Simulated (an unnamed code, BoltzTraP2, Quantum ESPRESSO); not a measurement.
# Quantum ESPRESSO and the unnamed code on the carriers of PbO (invented, started as wurtzite), part 2 of 4

Aim: do two plane-wave programs agree on the gap, masses and deformation potentials of PbO (invented, started as wurtzite)?

Quantum ESPRESSO 7.5 and the unnamed code; DFT PBEsol, scalar-relativistic, plane waves, PseudoDojo stringent norm-conserving pseudopotentials (the session's first sound run).

So far. Step 2 (Ground state, Quantum ESPRESSO): At this level the gap is 1.89 eV on the k-mesh of the self-consistent run, which can miss the band edges.

## Step 3: Bands over the whole zone, Quantum ESPRESSO

Transport needs the bands over the whole zone. They are solved at fixed density on 18×18×10 points, with empty bands.

The input, nscf.in:

```
 &control
  verbosity = 'high'
    calculation='nscf',
    prefix='x',
    outdir='./tmp',
    pseudo_dir='./pseudo',
 /
 &system
  nbnd = 38
    ibrav=0,
    nat=4,
    ntyp=2,
    ecutwfc=92.0,
    occupations='fixed',
 /
 &electrons
  diago_full_acc = .true.
  diago_thr_init = 1.0d-9
    conv_thr=1.0d-12,
    mixing_beta=0.7,
    electron_maxstep=100,
 /
ATOMIC_SPECIES
 Pb    207.2000  Pb.upf
 O      15.9990  O.upf
CELL_PARAMETERS angstrom
     4.044100745    0.000000000    0.000000000
    -2.022050372    3.502293980    0.000000000
     0.000000000    0.000000000    5.918473755
ATOMIC_POSITIONS crystal
 Pb     0.333333333   0.666666667  -0.010354232
 Pb     0.666666667   0.333333333   0.489645768
 O      0.333333333   0.666666667   0.385354232
 O      0.666666667   0.333333333   0.885354232
K_POINTS automatic
 18 18 10 0 0 0
```

Run with:

```
OMP_NUM_THREADS=1 mpirun -n 4 pw.x -nk 4 -in nscf.in > nscf.out
```

The program printed:

```text
[banner, memory and clock lines left out]
Program PWSCF v.7.5

     Atomic positions and unit cell read from directory:
     ./tmp/x.save/

     Message from routine setup:
     using ibrav=0 with symmetry is DISCOURAGED, use correct ibrav instead

     G-vector sticks info

     bravais-lattice index     =            0
     lattice parameter (alat)  =       7.6422  a.u.
     unit-cell volume          =     565.6931 (a.u.)^3
     number of atoms/cell      =            4
     number of atomic types    =            2
     number of electrons       =        56.00
     number of Kohn-Sham states=           38
     kinetic-energy cutoff     =      92.0000  Ry
     charge density cutoff     =     368.0000  Ry
     Exchange-correlation= PBESOL
                           (   1   4  10   8   0   0   0)

     celldm(1)=   7.642243  celldm(2)=   0.000000  celldm(3)=   0.000000
     celldm(4)=   0.000000  celldm(5)=   0.000000  celldm(6)=   0.000000

     crystal axes: (cart. coord. in units of alat)
               a(1) = (   1.000000   0.000000   0.000000 )
               a(2) = (  -0.500000   0.866025   0.000000 )
               a(3) = (   0.000000   0.000000   1.463483 )

     reciprocal axes: (cart. coord. in units 2 pi/alat)
               b(1) = (  1.000000  0.577350 -0.000000 )
               b(2) = (  0.000000  1.154701  0.000000 )
               b(3) = (  0.000000 -0.000000  0.683301 )

     PseudoPot. # 1 for Pb read from file:
     ./pseudo/Pb.upf
     Pseudo is Norm-conserving + core correction, Zval = 22.0
     Using radial grid of 1678 points,  6 beta functions with:
                l(1) =   0
                l(2) =   0
                l(3) =   1
                l(4) =   1
                l(5) =   2
                l(6) =   2

     PseudoPot. # 2 for O  read from file:
     ./pseudo/O.upf
     Pseudo is Norm-conserving + core correction, Zval =  6.0
     Using radial grid of  936 points,  5 beta functions with:
                l(1) =   0
                l(2) =   0
                l(3) =   1
                l(4) =   1
                l(5) =   2

     atomic species   valence    mass     pseudopotential
     Pb               22.00   207.20000     Pb( 1.00)
     O                 6.00    15.99900     O ( 1.00)

     12 Sym. Ops. (no inversion) found ( 6 have fractional translation)

   Cartesian axes

     site n.     atom                  positions (alat units)
         1        Pb     tau(   1) = (  -0.0000000   0.5773503  -0.0151532  )
         2        Pb     tau(   2) = (   0.5000000   0.2886751   0.7165884  )
         3        O      tau(   3) = (  -0.0000000   0.5773503   0.5639595  )
         4        O      tau(   4) = (   0.5000000   0.2886751   1.2957011  )

   Crystallographic axes

     site n.     atom                  positions (cryst. coord.)
         1        Pb     tau(   1) = (  0.3333333  0.6666667 -0.0103542  )
         2        Pb     tau(   2) = (  0.6666667  0.3333333  0.4896458  )
         3        O      tau(   3) = (  0.3333333  0.6666667  0.3853542  )
         4        O      tau(   4) = (  0.6666667  0.3333333  0.8853542  )

     number of k points=   222
                       cart. coord. in units 2pi/alat
        k(    1) = (   0.0000000   0.0000000   0.0000000), wk =   0.0006173
        k(    2) = (   0.0000000   0.0000000   0.0683301), wk =   0.0012346
        k(    3) = (   0.0000000   0.0000000   0.1366603), wk =   0.0012346
        k(    4) = (   0.0000000   0.0000000   0.2049904), wk =   0.0012346
        k(    5) = (   0.0000000   0.0000000   0.2733205), wk =   0.0012346
        k(    6) = (   0.0000000   0.0000000  -0.3416506), wk =   0.0006173
        [...]

                       cryst. coord.
        k(    1) = (   0.0000000   0.0000000   0.0000000), wk =   0.0006173
        k(    2) = (   0.0000000   0.0000000   0.1000000), wk =   0.0012346
        k(    3) = (   0.0000000   0.0000000   0.2000000), wk =   0.0012346
        k(    4) = (   0.0000000   0.0000000   0.3000000), wk =   0.0012346
        k(    5) = (   0.0000000   0.0000000   0.4000000), wk =   0.0012346
        k(    6) = (   0.0000000   0.0000000  -0.5000000), wk =   0.0006173
        [...]

     Dense  grid:    67539 G-vectors     FFT dimensions: (  48,  48,  72)

     The potential is recalculated from file :
     ./tmp/x.save/charge-density

     Starting wfcs are   34 randomized atomic wfcs +    4 random wfcs

     Band Structure Calculation
     Davidson diagonalization with overlap

     Computing kpt #:     1  of    56 on this pool

     Computing kpt #:     2  of    56 on this pool

     Computing kpt #:     3  of    56 on this pool

     Computing kpt #:     4  of    56 on this pool

     Computing kpt #:     5  of    56 on this pool

     Computing kpt #:     6  of    56 on this pool

     Computing kpt #:     7  of    56 on this pool

     Computing kpt #:     8  of    56 on this pool

     Computing kpt #:     9  of    56 on this pool

     Computing kpt #:    10  of    56 on this pool

     Computing kpt #:    11  of    56 on this pool

     Computing kpt #:    12  of    56 on this pool

     Computing kpt #:    13  of    56 on this pool

     Computing kpt #:    14  of    56 on this pool

     Computing kpt #:    15  of    56 on this pool

     Computing kpt #:    16  of    56 on this pool

[...]
Computing kpt #:    49  of    56 on this pool

     Computing kpt #:    50  of    56 on this pool

     Computing kpt #:    51  of    56 on this pool

     Computing kpt #:    52  of    56 on this pool

     Computing kpt #:    53  of    56 on this pool

     Computing kpt #:    54  of    56 on this pool

     Computing kpt #:    55  of    56 on this pool

     Computing kpt #:    56  of    56 on this pool

     ethr =  1.00E-09,  avg # of iterations = 29.0

     End of band structure calculation

          k = 0.0000 0.0000 0.0000 (  8429 PWs)   bands (ev):

  -129.1229-129.1229 -70.7633 -70.7631 -70.7631 -70.7629 -70.7629 -70.7624
    -8.0582  -7.9246  -6.2880  -6.2880  -6.2779  -6.2559  -6.2559  -6.2272
    -6.2272  -6.1284  -6.1284  -5.3444   2.3822   3.1963   6.8189   6.8189
     6.9492   7.4697   7.4697   7.5289  13.0508  14.8071  14.8071  15.4908
    15.4908  16.7802  17.4042  20.0076  20.7165  20.7165

          k = 0.0000 0.0000 0.0683 (  8440 PWs)   bands (ev):

  -129.1229-129.1229 -70.7632 -70.7631 -70.7631 -70.7629 -70.7629 -70.7624
    -8.0525  -7.9242  -6.2900  -6.2900  -6.2635  -6.2581  -6.2581  -6.2220
    -6.2220  -6.1294  -6.1294  -5.3759   2.4001   3.1695   6.8351   6.8351
     7.0153   7.4542   7.4542   7.5723  13.0152  14.8090  14.8090  15.4570
    15.4570  16.2544  17.6081  19.9651  20.7741  20.7741

          k = 0.0000 0.0000 0.1367 (  8440 PWs)   bands (ev):

  -129.1229-129.1229 -70.7632 -70.7631 -70.7631 -70.7629 -70.7629 -70.7625
    -8.0364  -7.9246  -6.2937  -6.2937  -6.2643  -6.2643  -6.2191  -6.2092
    -6.2092  -6.1326  -6.1326  -5.4645   2.4515   3.0955   6.8820   6.8820
     7.1990   7.4092   7.4092   7.6852  12.9301  14.8187  14.8187  15.3357
    15.3655  15.3655  17.8457  19.8118  20.9366  20.9366

          k = 0.0000 0.0000 0.2050 (  8440 PWs)   bands (ev):

  -129.1229-129.1229 -70.7631 -70.7631 -70.7631 -70.7630 -70.7630 -70.7626
    -8.0127  -7.9290  -6.2956  -6.2956  -6.2728  -6.2728  -6.1929  -6.1929
    -6.1428  -6.1387  -6.1387  -5.5948   2.5305   2.9895   6.9549   6.9549
     7.3385   7.3385   7.4557   7.8194  12.8574  14.4145  14.8463  14.8463
    15.2398  15.2398  18.0997  19.5267  21.1752  21.1752

     [... levels at further points cut ...]
          k = 0.3333 0.5774-0.3417 (  8454 PWs)   bands (ev):

  -129.1229-129.1229 -70.7633 -70.7633 -70.7632 -70.7632 -70.7627 -70.7627
    -7.9732  -7.9732  -6.2543  -6.2543  -6.2267  -6.2267  -6.1799  -6.1799
    -6.1561  -6.1561  -5.4370  -5.4370   1.8866   1.8866   5.6626   5.6626
     7.0041   7.0041   9.6330   9.6330  12.0566  12.0566  13.1035  13.1035
    16.5541  16.5541  19.5079  19.5079  20.9450  20.9450

     highest occupied, lowest unoccupied level (ev):     9.8026   11.5681

     XML data file, pseudopotentials, collected wavefunctions
```

Numbers from this step:

```
gap on the band mesh : 1.766 eV
```

## Step 4: Effective masses, Quantum ESPRESSO

Central differences along 13 directions give the curvature at each extremum. Two step lengths are used, which the caption names.

bands.in, as its differences from nscf.in of step 3:

```diff
@@ -2,3 +2,3 @@
   verbosity = 'high'
-    calculation='nscf',
+    calculation='bands',
     prefix='x',
@@ -34,3 +34,12 @@
  O      0.666666667   0.333333333   0.885354232
-K_POINTS automatic
- 18 18 10 0 0 0
+K_POINTS crystal
+ 106
+   0.000000000 -0.500000000  0.373615762 1
+   0.025745545 -0.512872773  0.373615762 1
+   0.000000000 -0.477703704  0.373615762 1
+   0.000000000 -0.500000000  0.411293936 1
+   0.018204849 -0.493336563  0.373615762 1
+   0.018204849 -0.524868287  0.373615762 1
+   0.018204849 -0.509102425  0.400258255 1
+   0.018204849 -0.509102425  0.346973270 1
+      [... 98 more points cut here ...]
```

Run with:

```
OMP_NUM_THREADS=1 mpirun -n 4 pw.x -nk 4 -in bands.in > bands.out
```

The program printed:

```text
[banner, memory and clock lines left out]
Program PWSCF v.7.5

     Atomic positions and unit cell read from directory:
     ./tmp/x.save/

     Message from routine setup:
     using ibrav=0 with symmetry is DISCOURAGED, use correct ibrav instead

     G-vector sticks info

     bravais-lattice index     =            0
     lattice parameter (alat)  =       7.6422  a.u.
     unit-cell volume          =     565.6931 (a.u.)^3
     number of atoms/cell      =            4
     number of atomic types    =            2
     number of electrons       =        56.00
     number of Kohn-Sham states=           38
     kinetic-energy cutoff     =      92.0000  Ry
     charge density cutoff     =     368.0000  Ry
     Exchange-correlation= PBESOL
                           (   1   4  10   8   0   0   0)

     celldm(1)=   7.642243  celldm(2)=   0.000000  celldm(3)=   0.000000
     celldm(4)=   0.000000  celldm(5)=   0.000000  celldm(6)=   0.000000

     crystal axes: (cart. coord. in units of alat)
               a(1) = (   1.000000   0.000000   0.000000 )
               a(2) = (  -0.500000   0.866025   0.000000 )
               a(3) = (   0.000000   0.000000   1.463483 )

     reciprocal axes: (cart. coord. in units 2 pi/alat)
               b(1) = (  1.000000  0.577350 -0.000000 )
               b(2) = (  0.000000  1.154701  0.000000 )
               b(3) = (  0.000000 -0.000000  0.683301 )

     PseudoPot. # 1 for Pb read from file:
     ./pseudo/Pb.upf
     Pseudo is Norm-conserving + core correction, Zval = 22.0
     Using radial grid of 1678 points,  6 beta functions with:
                l(1) =   0
                l(2) =   0
                l(3) =   1
                l(4) =   1
                l(5) =   2
                l(6) =   2

     PseudoPot. # 2 for O  read from file:
     ./pseudo/O.upf
     Pseudo is Norm-conserving + core correction, Zval =  6.0
     Using radial grid of  936 points,  5 beta functions with:
                l(1) =   0
                l(2) =   0
                l(3) =   1
                l(4) =   1
                l(5) =   2

     atomic species   valence    mass     pseudopotential
     Pb               22.00   207.20000     Pb( 1.00)
     O                 6.00    15.99900     O ( 1.00)

     12 Sym. Ops. (no inversion) found ( 6 have fractional translation)

   Cartesian axes

     site n.     atom                  positions (alat units)
         1        Pb     tau(   1) = (  -0.0000000   0.5773503  -0.0151532  )
         2        Pb     tau(   2) = (   0.5000000   0.2886751   0.7165884  )
         3        O      tau(   3) = (  -0.0000000   0.5773503   0.5639595  )
         4        O      tau(   4) = (   0.5000000   0.2886751   1.2957011  )

   Crystallographic axes

     site n.     atom                  positions (cryst. coord.)
         1        Pb     tau(   1) = (  0.3333333  0.6666667 -0.0103542  )
         2        Pb     tau(   2) = (  0.6666667  0.3333333  0.4896458  )
         3        O      tau(   3) = (  0.3333333  0.6666667  0.3853542  )
         4        O      tau(   4) = (  0.6666667  0.3333333  0.8853542  )

     number of k points=   106
                       cart. coord. in units 2pi/alat
        k(    1) = (   0.0000000  -0.5773503   0.2552921), wk =   0.0188679
        k(    2) = (   0.0257455  -0.5773503   0.2552921), wk =   0.0188679
        k(    3) = (   0.0000000  -0.5516047   0.2552921), wk =   0.0188679
        k(    4) = (   0.0000000  -0.5773503   0.2810377), wk =   0.0188679
        k(    5) = (   0.0182048  -0.5591454   0.2552921), wk =   0.0188679
        k(    6) = (   0.0182048  -0.5955551   0.2552921), wk =   0.0188679
        [...]

                       cryst. coord.
        k(    1) = (   0.0000000  -0.5000000   0.3736158), wk =   0.0188679
        k(    2) = (   0.0257455  -0.5128728   0.3736158), wk =   0.0188679
        k(    3) = (   0.0000000  -0.4777037   0.3736158), wk =   0.0188679
        k(    4) = (   0.0000000  -0.5000000   0.4112939), wk =   0.0188679
        k(    5) = (   0.0182048  -0.4933366   0.3736158), wk =   0.0188679
        k(    6) = (   0.0182048  -0.5248683   0.3736158), wk =   0.0188679
        [...]

     Dense  grid:    67539 G-vectors     FFT dimensions: (  48,  48,  72)

     The potential is recalculated from file :
     ./tmp/x.save/charge-density

     Starting wfcs are   34 randomized atomic wfcs +    4 random wfcs

     Band Structure Calculation
     Davidson diagonalization with overlap

     Computing kpt #:     1  of    27 on this pool

     Computing kpt #:     2  of    27 on this pool

     Computing kpt #:     3  of    27 on this pool

     Computing kpt #:     4  of    27 on this pool

     Computing kpt #:     5  of    27 on this pool

     Computing kpt #:     6  of    27 on this pool

     Computing kpt #:     7  of    27 on this pool

     Computing kpt #:     8  of    27 on this pool

     Computing kpt #:     9  of    27 on this pool

     Computing kpt #:    10  of    27 on this pool

     Computing kpt #:    11  of    27 on this pool

     Computing kpt #:    12  of    27 on this pool

     Computing kpt #:    13  of    27 on this pool

     Computing kpt #:    14  of    27 on this pool

     Computing kpt #:    15  of    27 on this pool

     Computing kpt #:    16  of    27 on this pool

[...]
Computing kpt #:    20  of    27 on this pool

     Computing kpt #:    21  of    27 on this pool

     Computing kpt #:    22  of    27 on this pool

     Computing kpt #:    23  of    27 on this pool

     Computing kpt #:    24  of    27 on this pool

     Computing kpt #:    25  of    27 on this pool

     Computing kpt #:    26  of    27 on this pool

     Computing kpt #:    27  of    27 on this pool

     ethr =  1.00E-09,  avg # of iterations = 33.5

     End of band structure calculation

          k = 0.0000-0.5774 0.2553 (  8456 PWs)   bands (ev):

  -129.1229-129.1229 -70.7633 -70.7633 -70.7631 -70.7630 -70.7628 -70.7627
    -7.9873  -7.9706  -6.2791  -6.2598  -6.2474  -6.1957  -6.1809  -6.1487
    -6.1452  -6.1401  -5.5571  -5.4662   1.8683   1.9759   6.2896   6.3111
     6.6810   6.9714   8.6568   9.2076  11.5639  11.9200  14.2786  15.0653
    15.6571  15.7035  18.0276  19.9208  21.7618  22.3699

          k = 0.0257-0.5774 0.2553 (  8453 PWs)   bands (ev):

  -129.1229-129.1229 -70.7633 -70.7633 -70.7631 -70.7630 -70.7628 -70.7627
    -7.9872  -7.9706  -6.2788  -6.2596  -6.2477  -6.1958  -6.1810  -6.1489
    -6.1455  -6.1404  -5.5557  -5.4653   1.8690   1.9757   6.2252   6.3660
     6.6616   6.9772   8.6724   9.2199  11.5683  11.9234  14.2611  15.0072
    15.6655  15.7465  18.0435  19.9288  21.7719  22.2300

          k = 0.0000-0.5516 0.2553 (  8462 PWs)   bands (ev):

  -129.1229-129.1229 -70.7633 -70.7633 -70.7631 -70.7630 -70.7628 -70.7627
    -7.9874  -7.9702  -6.2789  -6.2596  -6.2475  -6.1961  -6.1812  -6.1492
    -6.1457  -6.1401  -5.5612  -5.4661   1.8729   1.9806   6.2929   6.3090
     6.6838   6.9729   8.6552   9.2064  11.5673  11.9222  14.2812  15.0653
    15.6523  15.7029  18.0282  19.9177  21.7651  22.3891

          k = 0.0000-0.5774 0.2810 (  8464 PWs)   bands (ev):

  -129.1229-129.1229 -70.7633 -70.7633 -70.7631 -70.7630 -70.7628 -70.7627
    -7.9826  -7.9706  -6.2790  -6.2655  -6.2394  -6.2022  -6.1740  -6.1482
    -6.1482  -6.1425  -5.5466  -5.4821   1.8698   1.9464   6.3453   6.4447
     6.6237   6.9298   8.7225   9.1390  11.5725  11.8309  14.3414  14.9034
    15.6555  15.6873  18.3082  19.7095  21.7693  22.3116

     [... levels at further points cut ...]
          k = 0.3184 0.4702-0.0297 (  8420 PWs)   bands (ev):

  -129.1229-129.1229 -70.7633 -70.7632 -70.7631 -70.7630 -70.7629 -70.7627
    -8.0158  -7.9905  -6.3173  -6.2249  -6.2048  -6.1973  -6.1948  -6.1784
    -6.1574  -6.1156  -5.5242  -5.3472   2.0639   2.1665   5.1405   5.8741
     6.4642   6.5340   9.3856   9.7986  12.6585  13.1824  14.0504  14.2695
    14.5937  15.4107  17.1624  20.9548  22.3805  23.0129

     XML data file, pseudopotentials, collected wavefunctions
```

Numbers from this step:

```
gap                             : 1.756 eV
least direct gap at the extrema : 2.356 eV
```

Principal masses from central differences at 0.008 and 0.03 1/Å; none where several bands meet, where no mass tensor could be fitted or where the gap at the point is too small for a parabola; 0.04 and 0.08 1/Å away from Γ, where the plane-wave count jumps with k. Band extrema:

```tsv
band	point	k1	k2	k3	valleys in the zone	degeneracy	E - E_VBM (eV)	direct gap there (eV)	m1 (m_e)	m2 (m_e)	m3 (m_e)	DOS mass of one valley (m_e)	conductivity mass (m_e)	non-parabolicity (1/eV)
conduction	(0,-0.5,0.37)	0	0.5	0.3736	6	1	1.756	2.356	0.731	1.39	1.81	1.23	1.14	-
valence	(0.29,0.29,0)	0.2886	0.2886	0	6	1	0	2.981	0.765	2.86	28	3.94	1.77	-
```

Cartesian directions of the cell. Directional masses, by row:

```tsv
band	point	branch from the edge	offset from the edge (eV)	m along 100 (m_e)	m along 010 (m_e)	m along 001 (m_e)	m along 110 (m_e)	m along 101 (m_e)	m along 011 (m_e)	m along 111 (m_e)
conduction	(0,-0.5,0.37)	1	0	1.39	1.81	0.733	1.58	0.956	1.04	1.14
valence	(0.29,0.29,0)	1	0	1.72	0.945	26.5	0.801	3.24	1.82	1.18
```

The refined gap is 1.756 eV, 133 meV under the value on the ground-state mesh, which misses an extremum. Spin–orbit coupling is left out, and with these heavy atoms it can move the edges and change the masses.

[end of part 2 of 4]

[Launcher and loader lines and one remark on files are left out of these logs.]

[Logs are printed without paths, hosts, clocks, repeated set-up lines and the standing remarks that a program may print on its own settings, such as how far it seeks lower states.]

[Hosts, paths, dates, database ids (printed as entryN), source tags and the programs' standing remarks are cut or masked in the printed files.]
